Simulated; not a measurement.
# What other settings do to the phonons of LiCl (model cell, started as NiAs type), part 2 of 3

Which inputs matter for the phonons of LiCl (model cell, started as NiAs type), and which break the run?

DFT PBEsol, scalar-relativistic, plane waves, PAW.

So far, lowest optical zone-centre mode (cm⁻¹): step 2 (phonons on a q mesh) 121.

The structure was built from a prototype and need not be the compound's stable phase.

### 3. Test: a typed displacement of 0.03 Å

The change under test: a typed displacement of 0.03 Å. A short step drowns in force noise and a long one picks up anharmonic terms. Against the base run the input also has finite displacements, to which this key belongs, in place of linear response, in the unit cell and no Raman tensors.

File input.yaml:

```yaml
crystal:
  lattice:
    - [3.5400455173, 2.8987e-06, 0.0]
    - [-1.770025269, 3.0657678992, 0.0]
    - [0.0, 0.0, 5.9747085863]
  atoms:
    - { symbol: Li, position: [0.0, 0.0, 0.0] }
    - { symbol: Li, position: [0.0, 0.0, 0.5] }
    - { symbol: Cl, position: [0.3333333333, 0.6666666667, 0.25] }
    - { symbol: Cl, position: [0.6666666667, 0.3333333333, 0.75] }
kpoints:
  mp_grid: { grid: [6, 6, 4] }
hamiltonian:
  xc: pbesol
scf:
  occupations: { method: fixed }
output:
  eigenvalues: true
phonons:
  method: fd
  dielectric: true
  rigid_motions: translations
  supercell: [1, 1, 1]
  amplitude: 0.03
```

The run is started by

```
$ dft run input.yaml --threads 4 --pin off --max-ram 7168MiB --backend cpu --events-out ev --progress --plain --runs-dir out
```

Numbers of over 12 decimals in the logs are rounded to 6 here.

Output:

```text
[...]
Crystal: 4 atoms, lattice volume = 64.843 Å³
Basis set: ecut = 420 eV, 1285 PW (Γ), exchange–correlation on 48×48×80 points (8 copies of the dense FFT grid, shifted against one another)
Bands: 14, of which v1, the nominal top of the filled ones, is band 10 counted from 1 (9 counted from 0)
Symmetry: 24 space group operations
k-points: 21 of 144
[...]
SCF iter   1: F=—  HF=-2534.909891 eV  |F-HF|=—  |Δ(HF+E_count)|=         —  Δρ=3.89e-3  dr2=1.29e-2  ethr=1.77e-3  ⟨swp⟩=4.3  Hψ=1317  notcnv=0  defer=12
[...]
SCF iter   6: F=-2534.903416 eV  HF=-2534.903416 eV  |F-HF|=1.82e-11  |Δ(HF+E_count)|=   3.54e-9  Δρ=3.65e-7  dr2=7.26e-11  ethr=5.00e-12  ⟨swp⟩=5.7  Hψ=1431  notcnv=0
SCF 1 converged in 6 iterations: F = -2534.903416 eV  dr2 = 7.26e-11
[...]
k-points: 47 of 144 (irreducible under 2 space group operations, time reversal used)
[...]
iter 1 solved again at ethr=2.34e-7 eV; its pass at ethr=3.10e-3 eV (dr2=4.67e-5 eV) is discarded
SCF iter   1: F=—  HF=-2534.903414 eV  |F-HF|=—  |Δ(HF+E_count)|=         —  Δρ=4.72e-7  dr2=1.38e-10  ethr=2.34e-7  ⟨swp⟩=2.9  Hψ=4632  notcnv=0  defer=88
eigensolver tolerance schedule: the retry pair's looser diagonalisation over-reported the residual by 338681.83 of it (diagonalisation noise at an unbounded share of the residual, at the tolerance the schedule requests for it); recorded, not acted on — ethr = c·dr2/N_el stays at c = 1.0e-1
[...]
SCF iter   2: F=—  HF=-2534.903416 eV  |F-HF|=—  |Δ(HF+E_count)|=   1.33e-6  Δρ=1.90e-7  dr2=2.06e-11  ethr=1.00e-12  ⟨swp⟩=3.1  Hψ=3408  notcnv=0
SCF iter   3: F=-2534.903416 eV  HF=-2534.903416 eV  |F-HF|=3.64e-12  |Δ(HF+E_count)|=  1.05e-11  Δρ=1.09e-7  dr2=3.70e-12  ethr=1.00e-12  ⟨swp⟩=1.0  Hψ=1504  notcnv=0
SCF 2 converged in 3 iterations: F = -2534.903416 eV  dr2 = 3.70e-12
[...]
Symmetry: 2 space group operations
k-points: 47 of 144 (time reversal used)
[...]
SCF iter   8: F=-2534.902671 eV  HF=-2534.902671 eV  |F-HF|=5.00e-12  |Δ(HF+E_count)|=  6.59e-11  Δρ=1.15e-7  dr2=1.41e-11  ethr=1.00e-12  ⟨swp⟩=2.7  Hψ=2258  notcnv=0
SCF 3 converged in 8 iterations: F = -2534.902671 eV  dr2 = 1.41e-11
[...]
Symmetry: 1 space group operations
k-points: 76 of 144 (time reversal used)
[...]
SCF iter   7: F=-2534.902502 eV  HF=-2534.902502 eV  |F-HF|=2.05e-11  |Δ(HF+E_count)|=  8.37e-11  Δρ=2.16e-7  dr2=3.29e-11  ethr=1.00e-12  ⟨swp⟩=4.0  Hψ=3494  notcnv=0
SCF 4 converged in 7 iterations: F = -2534.902502 eV  dr2 = 3.29e-11
SCF converged after 6 iterations
Free energy (F): -2534.903416 eV
[...]
Internal energy: -2534.903416 eV  (E = F + TS)
E sigma→0 (E₀):  -2534.903416 eV
Fermi energy:    2.053216 eV
[...]
--- Band table (eV; the first three rows and the last of 21) ---
  k-point 0: bands = [... 6 lower, 1.8308, 1.8598, 2.0532, 2.0532, 8.3642, 8.6528, 12.1975, 12.1975]
  k-point 1: bands = [... 6 lower, 1.8642, 1.8642, 2.0217, 2.0217, 8.8354, 8.8374, 12.1666, 12.1666]
  k-point 2: bands = [... 6 lower, 1.9439, 1.9439, 1.9439, 1.9439, 9.1652, 9.1652, 12.3821, 12.3821]
  k-point 20: bands = [... 6 lower, -0.1226, -0.1226, 1.5040, 1.5040, 9.5058, 9.5058, 12.3070, 12.3070]
--- Phonons: 2 displaced members + reference (amplitude 0.03 Å, Σ member SCF iterations 15) ---
  symmetry images taken by strict's conditions (phonons.symmetry_images: auto; settled by no image being taken that strict refuses)
  ASR residual: 1.722e-3 → 0.000e0 eV/Å²; symmetrization residual: 8.230e-4 eV/Å²
  largest component of a force at the reference: 9.3e-18 eV/Å
  ASR residual per site (eV/Å²): 1.72e-3 1.72e-3 1.57e-3 1.57e-3
[...]
Unit cell's response to a homogeneous field, on a k mesh of 6×6×4: 2 representative field directions (Σ response iterations 13)
  ε∞ (high-frequency dielectric tensor):
        3.077215    -0.000000     0.000000
       -0.000000     3.077215     0.000000
        0.000000     0.000000     3.072959
  ε⁰ (static dielectric tensor: ions relaxed, cell fixed):
       10.257976     0.000000    -0.000000
        0.000000    10.257976    -0.000000
       -0.000000    -0.000000    11.143253
  ε⁰ − ε∞ (ionic part):
        7.180762     0.000000    -0.000000
        0.000000     7.180762    -0.000000
       -0.000000    -0.000000     8.070294
[...]
Born effective charges Z* (e; rows j = field, columns β = displacement):
    site 0:
         1.16096   -0.00000   -0.00000
        -0.00000    1.16096   -0.00000
         0.00000   -0.00000    1.18508
    site 1:
         1.16096   -0.00000    0.00000
        -0.00000    1.16096    0.00000
        -0.00000    0.00000    1.18508
    site 2:
        -1.16096    0.00000    0.00000
         0.00000   -1.16096    0.00000
        -0.00000    0.00000   -1.18508
    site 3:
        -1.16096    0.00000    0.00000
         0.00000   -1.16096    0.00000
        -0.00000    0.00000   -1.18508
  Z* charge neutrality: 2.409e-5 e pre-enforcement
  k-mesh period / interband length: 21.2 Å / 1.28 Å = 16.63 at k = (0.0000, -0.5000, 0.0000), direct gap 7.280 eV — 14 or more, which is no proof of convergence
  optical modes at Γ without the LO–TO term, one row a degenerate level:
      ω (cm⁻¹)  modes    IR ((D/Å)²/amu)
        121.50      2             0.0000
        179.93      2             0.0000
        201.38      1             0.0000
        213.32      1            11.1655
        221.55      2            21.4312
        452.11      1             0.0000
  optical modes at Γ + LO–TO along q̂ = [1.0000, 0.0000, 0.0000]:
      ω (cm⁻¹)  modes    IR ((D/Å)²/amu)
        121.50      2             0.0000
        179.93      2             0.0000
        201.38      1             0.0000
        213.32      1            11.1655
        221.55      1            10.7156
        404.50      1            10.7156
        452.11      1             0.0000
  optical modes at Γ + LO–TO along q̂ = [0.0000, 1.0000, 0.0000]:
      ω (cm⁻¹)  modes    IR ((D/Å)²/amu)
        121.50      2             0.0000
        179.93      2             0.0000
        201.38      1             0.0000
        213.32      1            11.1655
        221.55      1            10.7156
        404.50      1            10.7156
        452.11      1             0.0000
  optical modes at Γ + LO–TO along q̂ = [0.0000, 0.0000, 1.0000]:
      ω (cm⁻¹)  modes    IR ((D/Å)²/amu)
        121.50      2             0.0000
        179.93      2             0.0000
        201.38      1             0.0000
        221.55      2            21.4312
        406.23      1            11.1655
        452.11      1             0.0000
[...]
```

Wall time 6.2 s (4 threads of Intel Xeon Platinum 8488C (Sapphire Rapids), shared host); peak memory 0.53 GiB.

Numbers from this step:

| Quantity | Value |
| --- | --- |
| sum-rule residual before enforcement | 0.001722 eV/Å² |
| miss of the charge sum rule | 2.41e-5 e |
| highest optical mode at the zone centre (no LO-TO term) | 452.1 cm⁻¹ |
| lowest optical zone-centre mode | 121.5 cm⁻¹ |
| mean high-frequency dielectric constant | 3.076 |
| mean static dielectric constant | 10.55 |
| top of the zone-centre spectrum with the field | 452.1 cm⁻¹ |

Without the LO-TO term. Patterns of degenerate modes are one choice out of their space. The modes at Γ (shares of kinetic energy by element, %):

| mode | frequency (cm⁻¹) | symmetry | Li % | Cl % |
| --- | --- | --- | --- | --- |
| 1 | 0.0 | acoustic | 16 | 84 |
| 2 | 0.0 | acoustic | 16 | 84 |
| 3 | 0.0 | acoustic | 16 | 84 |
| 4 | 121.5 | E2g | 0 | 100 |
| 5 | 121.5 | E2g | 0 | 100 |
| 6 | 179.9 | E2u | 100 | 0 |
| 7 | 179.9 | E2u | 100 | 0 |
| 8 | 201.4 | B1g | 0 | 100 |
| 9 | 213.3 | A2u | 84 | 16 |
| 10 | 221.6 | E1u | 84 | 16 |
| 11 | 221.6 | E1u | 84 | 16 |
| 12 | 452.1 | B2u | 100 | 0 |

Displacements in mode 4 (121.5 cm⁻¹), the largest set to 1:
```
Li1  0.00  0.00  0.00
Li2  0.00  0.00  0.00
Cl3  1.00  0.19  0.00
Cl4 -1.00 -0.19  0.00
```

Displacements in mode 9 (213.3 cm⁻¹), the largest set to 1:
```
Li1  0.00  0.00  1.00
Li2  0.00  0.00  1.00
Cl3  0.00  0.00 -0.20
Cl4  0.00  0.00 -0.20
```

With finite displacements and a typed displacement of 0.03 Å in place of linear response, the modes at Γ move by up to 0.6 cm⁻¹.

### 4. Test: Gaussian smearing 0.01 eV

The change under test: Gaussian smearing 0.01 eV. Smearing changes how the states near the Fermi level or the gap screen a displacement. Against the base run the input also has a 2×2×1 q mesh and no Raman tensors.

input.yaml, the sections that differ from step 3:

```yaml
scf:
  occupations: { method: gaussian, width: 0.01 }
phonons:
  method: dfpt
  dielectric: true
  rigid_motions: translations
  qmesh: [2, 2, 1]
  temperatures: { t_max: 1000, t_step: 50 }
  qpath:
    path:
      - [[0.0, 0.0, 0.0], [0.5, 0.0, 0.0], [0.33333333, 0.33333333, 0.0], [0.0, 0.0, 0.0], [0.0, 0.0, 0.5], [0.5, 0.0, 0.5], [0.33333333, 0.33333333, 0.5], [0.0, 0.0, 0.5]]
      - [[0.5, 0.0, 0.5], [0.5, 0.0, 0.0]]
      - [[0.33333333, 0.33333333, 0.5], [0.33333333, 0.33333333, 0.0]]
    npoints: 10
# crystal, kpoints, hamiltonian, output: as in step 3
```

Output:

```text
[...]
Crystal: 4 atoms, lattice volume = 64.843 Å³
Basis set: ecut = 420 eV, 1285 PW (Γ), exchange–correlation on 48×48×80 points (8 copies of the dense FFT grid, shifted against one another)
Bands: 14, of which v1, the nominal top of the filled ones, is band 10 counted from 1 (9 counted from 0)
Symmetry: 24 space group operations
k-points: 47 of 144 (irreducible under 2 space group operations, time reversal used)
[...]
SCF iter   1: F=—  HF=-2534.909877 eV  |F-HF|=—  |Δ(HF+E_count)|=         —  Δρ=3.90e-3  dr2=1.29e-2  ethr=1.77e-3  ⟨swp⟩=6.3  Hψ=3328  notcnv=0
[...]
SCF iter   6: F=-2534.903416 eV  HF=-2534.903416 eV  |F-HF|=2.27e-11  |Δ(HF+E_count)|=   3.87e-9  Δρ=3.43e-7  dr2=6.73e-11  ethr=1.00e-12  ⟨swp⟩=6.1  Hψ=3102  notcnv=0
SCF 1 converged in 6 iterations: F = -2534.903416 eV  dr2 = 6.73e-11
[...]
Bands: 11, of which v1, the nominal top of the filled ones, is band 10 counted from 1 (9 counted from 0)
k-points: 24 of 144 (irreducible under 8 space group operations)
[...]
Eigensolver: Dense (24 Hₖ)
SCF iter   1: F=—  HF=-2534.901637 eV  |F-HF|=—  |Δ(HF+E_count)|=         —  Δρ=9.47e-5  dr2=8.48e-7  ethr=1.00e-1
[...]
SCF iter   3: F=-2534.901639 eV  HF=-2534.901639 eV  |F-HF|=3.99e-9  |Δ(HF+E_count)|=   3.17e-7  Δρ=2.90e-6  dr2=6.39e-9  ethr=1.03e-9
SCF 1 converged in 3 iterations: F = -2534.901639 eV  dr2 = 6.39e-9
[...]
NSCF: frozen V_eff on 21 k-points
[...]
SCF converged after 6 iterations
Free energy (F): -2534.903416 eV
[...]
Internal energy: -2534.903416 eV  (E = F + TS)
E sigma→0 (E₀):  -2534.903416 eV
Fermi energy:    5.208713 eV
[...]
--- Band table (eV; the first three rows and the last of 47) ---
  k-point 0: bands = [... 6 lower, 1.8308, 1.8598, 2.0532, 2.0532, 8.3642, 8.6528, 12.1975, 12.1975]
  k-point 1: bands = [... 6 lower, 1.8642, 1.8642, 2.0217, 2.0217, 8.8354, 8.8374, 12.1666, 12.1666]
  k-point 2: bands = [... 6 lower, 1.9439, 1.9439, 1.9439, 1.9439, 9.1652, 9.1652, 12.3821, 12.3821]
  k-point 46: bands = [... 6 lower, 0.2834, 0.6814, 0.9993, 1.5033, 9.5714, 10.8007, 11.1451, 11.4121]
[...]
ASR residual: 4.009e-4 → 0.000e0 eV/Å²; symmetrization residual: 3.401e-5 eV/Å²
  ASR residual per site (eV/Å²): 1.67e-5 1.67e-5 4.01e-4 4.01e-4
[...]
ε∞ (high-frequency dielectric tensor):
        3.081341    -0.000000     0.000000
       -0.000000     3.081341     0.000000
        0.000000     0.000000     3.073308
  ε⁰ (static dielectric tensor: ions relaxed, cell fixed):
       10.281195    -0.000000     0.000000
       -0.000000    10.281195     0.000000
        0.000000     0.000000    11.186268
  ε⁰ − ε∞ (ionic part):
        7.199854    -0.000000     0.000000
       -0.000000     7.199854     0.000000
        0.000000     0.000000     8.112960
[...]
Born effective charges Z* (e; rows j = field, columns β = displacement):
    site 0:
         1.16008   -0.00000   -0.00000
        -0.00000    1.16008    0.00000
        -0.00000    0.00000    1.18498
    site 1:
         1.16008   -0.00000    0.00000
        -0.00000    1.16008   -0.00000
         0.00000   -0.00000    1.18498
    site 2:
        -1.16008    0.00000    0.00000
         0.00000   -1.16008   -0.00000
         0.00000    0.00000   -1.18498
    site 3:
        -1.16008    0.00000    0.00000
         0.00000   -1.16008   -0.00000
         0.00000    0.00000   -1.18498
  Z* charge neutrality: 3.313e-3 e pre-enforcement
  solved inside a basis spanned on kpoints, on 6×6×4 k-points, its susceptibility summed on 10×10×6: ε∞ is read to err by 7.3e-3, Z* by 8.6e-3 e (field_mesh: kpoints solves on kpoints); Z* is corrected for what the basis lacks
  optical modes at Γ without the LO–TO term, one row a degenerate level:
      ω (cm⁻¹)  modes    IR ((D/Å)²/amu)
        121.35      2             0.0000
        179.46      2             0.0000
        201.26      1             0.0000
        212.74      1            11.1635
        221.09      2            21.3985
        451.90      1             0.0000
  optical modes at Γ + LO–TO along q̂ = [1.0000, 0.0000, 0.0000]:
      ω (cm⁻¹)  modes    IR ((D/Å)²/amu)
        121.35      2             0.0000
        179.46      2             0.0000
        201.26      1             0.0000
        212.74      1            11.1635
        221.09      1            10.6992
        403.84      1            10.6992
        451.90      1             0.0000
  optical modes at Γ + LO–TO along q̂ = [0.0000, 1.0000, 0.0000]:
      ω (cm⁻¹)  modes    IR ((D/Å)²/amu)
        121.35      2             0.0000
        179.46      2             0.0000
        201.26      1             0.0000
        212.74      1            11.1635
        221.09      1            10.6992
        403.84      1            10.6992
        451.90      1             0.0000
  optical modes at Γ + LO–TO along q̂ = [0.0000, 0.0000, 1.0000]:
      ω (cm⁻¹)  modes    IR ((D/Å)²/amu)
        121.35      2             0.0000
        179.46      2             0.0000
        201.26      1             0.0000
        221.09      2            21.3985
        405.88      1            11.1635
        451.90      1             0.0000
--- Phonons (arbitrary-q DFPT): 2 irreducible q on the 2×2×1 mesh ---
[...]
interpolated dispersion: 94 rows × 12 modes
[...]
```

Elapsed: 18 s, on 4 threads; peak memory 0.59 GiB.

This step gave:

- sum-rule residual before enforcement: 4.01e-4 eV/Å²
- miss of the charge sum rule: 0.003313 e
- estimated error of the dielectric tensor: 0.007339
- estimated error of the Born charges: 0.008578 e
- highest optical mode at the zone centre (no LO-TO term): 451.9 cm⁻¹
- lowest optical zone-centre mode: 121.3 cm⁻¹
- mean high-frequency dielectric constant: 3.079
- largest Born charge (third of the trace): 1.168 e
- mean static dielectric constant: 10.58
- top of the zone-centre spectrum with the field: 451.9 cm⁻¹
- lowest mode on the q mesh (acoustic modes at Γ apart): 121.3 cm⁻¹

Frequencies (cm⁻¹) solved at each irreducible wavevector; negative means imaginary. Frequencies by wavevector, by row:

| q in reciprocal lattice units | star | mode 1 | mode 2 | mode 3 | mode 4 | mode 10 | mode 11 | mode 12 |
| --- | --- | --- | --- | --- | --- | --- | --- | --- |
| 0 0 0 | 1 | 0 | 0 | 0 | 121.3 | 221.1 | 221.1 | 451.9 |
| 0 -0.5 0 | 3 | 125.5 | 126.2 | 128.8 | 145.4 | 229.9 | 294.5 | 399.5 |

Without the LO-TO term. Patterns of degenerate modes are one choice out of their space. Modes at Γ, with each element's share of the kinetic energy:

| mode | frequency (cm⁻¹) | symmetry | Li % | Cl % |
| --- | --- | --- | --- | --- |
| 1 | 0.0 | acoustic | 16 | 84 |
| 2 | 0.0 | acoustic | 16 | 84 |
| 3 | 0.0 | acoustic | 16 | 84 |
| 4 | 121.3 | E2g | 0 | 100 |
| 5 | 121.3 | E2g | 0 | 100 |
| 6 | 179.5 | E2u | 100 | 0 |
| 7 | 179.5 | E2u | 100 | 0 |
| 8 | 201.3 | B1g | 0 | 100 |
| 9 | 212.7 | A2u | 84 | 16 |
| 10 | 221.1 | E1u | 84 | 16 |
| 11 | 221.1 | E1u | 84 | 16 |
| 12 | 451.9 | B2u | 100 | 0 |

With Gaussian smearing 0.01 eV the modes at Γ move by less than 0.1 cm⁻¹. The gap is many times the width, so the smearing changes the occupations by next to nothing.

(Continued in part 3 of 3.)

[Logs are printed without paths, hosts, clocks, repeated set-up lines and the standing remarks that a program may print on its own settings, such as how far it seeks lower states.]

[Hosts, paths, dates, database ids (printed as entryN), source tags and the programs' standing remarks are cut or masked in the printed files.]
